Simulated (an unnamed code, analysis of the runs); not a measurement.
# linear C chain: one bond drawn out, part 3 of 3

Aim: how does the conductance of a linear C chain fall as one bond is opened?

unnamed code; DFT PBEsol, plane waves, PAW; relaxation of a chain's period (the session's first sound run).

So far, transmission at the energy nearest the Fermi level, one spin: step 4 (transmission, stretch of the bond -0.2 Å, k-mesh 1×1×6) 1.87; step 8 (stretch of the bond 1.2 Å) 0.117; step 11 (stretch of the bond 2.5 Å) 6.2e-4; step 12 (stretch of the bond 3.3 Å) 3.9e-5; step 13 (stretch of the bond 4.2 Å, k-mesh 1×1×5) 1.8e-6.

### Step 15. The trend

This step: exponential fit of the tunnelling conductance (analysis of the runs above).

A straight line through the logarithm tests for exponential decay.

Conductance of the junction against stretch of one bond:

```csv
stretch of one bond (Å),conductance of the junction (G₀)
1.800,0.00879
2.500,6.3e-4
3.300,3.9e-5
4.200,1.8e-6
```

Least-squares line through the logarithm of the conductance of the junction (ln values against stretch of one bond). The fit:

```csv
slope,intercept,r.m.s. residual,points
-3.519,1.513,0.0759,4
```

By hand, from the two widest gaps: β = ln(3.9e-5 / 1.8e-6) / 0.9 Å = 3.39 per Å. With G ∝ exp(−2κd), κ = 1.695 Å⁻¹, and a flat barrier of ħ²κ²/2m = 3.81 eV·Å² × κ² = 10.94 eV would give it.

### Step 16. A varied input

This step: DFT PBEsol, plane waves, PAW; transmission of a junction in a chain; changed: output.transmission.reduced_basis = false, output.transmission.e_range = [-1, 1], output.transmission.de = 0.035 (unnamed code).

The atoms of the transmission run (1.2 Å) are kept and the input is varied, to see whether the result depends on it.

Input file input.yaml:

```yaml
crystal:
  lattice:
    - [7.5, 0.0, 0.0]
    - [0.0, 7.5, 0.0]
    - [0.0, 0.0, 21.6980740246]
  atoms:
    - { symbol: C, position: [0.5, 0.5, 0.0] }
    - { symbol: C, position: [0.5, 0.5, 0.059043472] }
    - { symbol: C, position: [0.5, 0.5, 0.118086944] }
    - { symbol: C, position: [0.5, 0.5, 0.177130416] }
    - { symbol: C, position: [0.5, 0.5, 0.236173888] }
    - { symbol: C, position: [0.5, 0.5, 0.29521736] }
    - { symbol: C, position: [0.5, 0.5, 0.354260832] }
    - { symbol: C, position: [0.5, 0.5, 0.413304304] }
    - { symbol: C, position: [0.5, 0.5, 0.527652224] }
    - { symbol: C, position: [0.5, 0.5, 0.586695696] }
    - { symbol: C, position: [0.5, 0.5, 0.645739168] }
    - { symbol: C, position: [0.5, 0.5, 0.70478264] }
    - { symbol: C, position: [0.5, 0.5, 0.763826112] }
    - { symbol: C, position: [0.5, 0.5, 0.822869584] }
    - { symbol: C, position: [0.5, 0.5, 0.881913056] }
    - { symbol: C, position: [0.5, 0.5, 0.940956528] }
kpoints:
  mp_grid: { grid: [1, 1, 6] }
scf:
  occupations: { method: fermi_dirac, width: 0.05 }
hamiltonian:
  xc: pbesol
output:
  transmission:
    e_range: [-1, 1]
    de: 0.035
    kmesh: [1, 1]
    reduced_basis: false
    leads: [[15, 0]]
  dos: { projected: true, e_range: [-4, 3] }
  write_potential: true
  write_density: true
  volumetric_format: npy
```

Launch:

```bash
dft run input.yaml --threads 4 --pin off --max-ram 8192MiB --backend cpu --events-out ev --progress --plain --runs-dir out
```

Elapsed: 78 s, on 4 threads of AMD EPYC 9R14 (Zen 4), shared host; peak memory 2.3 GiB; 5 min of CPU time.

This step gave:

```yaml
energy_at_zero_smearing: -3922.4421 eV
transmission_at_the_energy_nearest_the_fermi_level_one_spin: 0.1175
step_of_the_lead_s_hamiltonian: 2.8 meV
conductance_of_the_junction: 0.1169 G₀
```

Table of transmission, one spin by energy, zero at the Fermi level:

```csv
energy (eV),"transmission, one spin"
-1.000,0.0686
-0.930,0.0720
-0.860,0.0755
-0.790,0.0792
-0.720,0.0829
-0.650,0.0866
-0.580,0.0904
-0.510,0.0941
-0.440,0.0978
-0.370,0.101
-0.300,0.105
-0.230,0.108
-0.160,0.111
-0.090,0.114
-0.020,0.116
0.015,0.117
0.085,0.120
0.155,0.121
0.225,0.123
0.295,0.124
0.365,0.125
0.435,0.126
0.505,0.126
0.575,0.126
0.645,0.127
0.715,0.127
0.785,0.126
0.855,0.126
0.925,0.126
0.995,0.126
```

It took 78 s against 13 s for the run it varies, and the conductance is 0.117 G₀ against 0.117 G₀.

The transmission at the energy nearest the Fermi level, one spin, channels at the energy nearest the Fermi level, one spin, step of the lead's Hamiltonian and conductance of the lead as this run defines it stay within 0.2 % plus 0.001 of the run it varies.

### Step 17. A varied input

This step: DFT PBEsol, plane waves, PAW; transmission of a junction in a chain; changed: output.transmission.temperature = 600.0, output.transmission.reduced_basis = false (unnamed code).

input.yaml, as its differences from that of step 16:

```diff
@@ -30,3 +30,3 @@
   transmission:
-    e_range: [-1, 1]
+    e_range: [-2, 2]
     de: 0.035
@@ -35,2 +35,3 @@
     leads: [[15, 0]]
+    temperature: 600.0
   dos: { projected: true, e_range: [-4, 3] }
```

The job ended after 2.1 min (4 threads; peak memory 3.1 GiB; 8.3 min of CPU time).

This step gave:

```
transmission at the energy nearest the Fermi level, one spin : 0.1168
conductance of the junction                                  : 0.1168 G₀
```

Transmission, one spin against energy, zero at the Fermi level:

```csv
energy (eV),"transmission, one spin"
-2.00,0.0333
-1.90,0.0361
-1.79,0.0390
-1.69,0.0420
-1.58,0.0453
-1.48,0.0489
-1.37,0.0527
-1.23,0.0583
-1.12,0.0628
-1.02,0.0676
-0.92,0.0728
-0.81,0.0781
-0.70,0.0837
-0.60,0.0893
-0.49,0.0949
-0.39,0.100
-0.28,0.105
-0.18,0.110
-0.07,0.114
-0.01,0.117
0.07,0.119
0.17,0.122
0.28,0.124
0.38,0.125
0.48,0.126
0.59,0.126
0.69,0.127
0.80,0.126
0.91,0.126
1.01,0.126
1.11,0.125
1.22,0.125
1.36,0.125
1.47,0.125
1.57,0.126
1.68,0.127
1.78,0.128
1.89,0.130
1.99,0.132
```

It took 2.1 min against 13 s for the run it varies, and the conductance is 0.117 G₀ against 0.117 G₀.

The transmission at the energy nearest the Fermi level, one spin, channels at the energy nearest the Fermi level, one spin, step of the lead's Hamiltonian and conductance of the lead as this run defines it stay within 0.2 % plus 0.001 of the run it varies.

### Step 18. Results

```yaml
conductance_bond_stretched_by_minus_0p2_a: 1.87 G₀
conductance_bond_stretched_by_0p3_a: 1.70 G₀
conductance_bond_stretched_by_0p7_a: 0.807 G₀
conductance_bond_stretched_by_1p2_a: 0.117 G₀
conductance_bond_stretched_by_1p8_a: 0.00879 G₀
conductance_bond_stretched_by_2p5_a: 6.3e-4 G₀
conductance_bond_stretched_by_3p3_a: 3.9e-5 G₀
conductance_bond_stretched_by_4p2_a: 1.8e-6 G₀
mean_slope_of_ln_g_over_the_4_widest_gaps: 3.52 per Å, one decade in 0.65 Å
```

The conductance falls from 1.87 G₀ to 1.8e-6 G₀ as the bond goes from -0.2 to 4.2 Å of stretch. If the last points tunnel through a flat barrier, the slope of 3.52 per Å, fitted over the 4 widest gaps, answers to an apparent barrier of 11.8 eV; this is no work function, since the chain's confinement and orbital character enter. The other bonds were kept at the relaxed length, so the jump to contact of a real chain is absent. Transport is coherent and elastic here: the atoms are frozen, so scattering by vibrations plays no part. The lead's cell of one atom keeps the chain straight and evenly spaced; a zigzag or dimerised form may lie lower.

[Logs are printed without paths, hosts, clocks, repeated set-up lines and the standing remarks that a program may print on its own settings, such as how far it seeks lower states.]

[Hosts, paths, dates, database ids (printed as entryN), source tags and the programs' standing remarks are cut or masked in the printed files.]
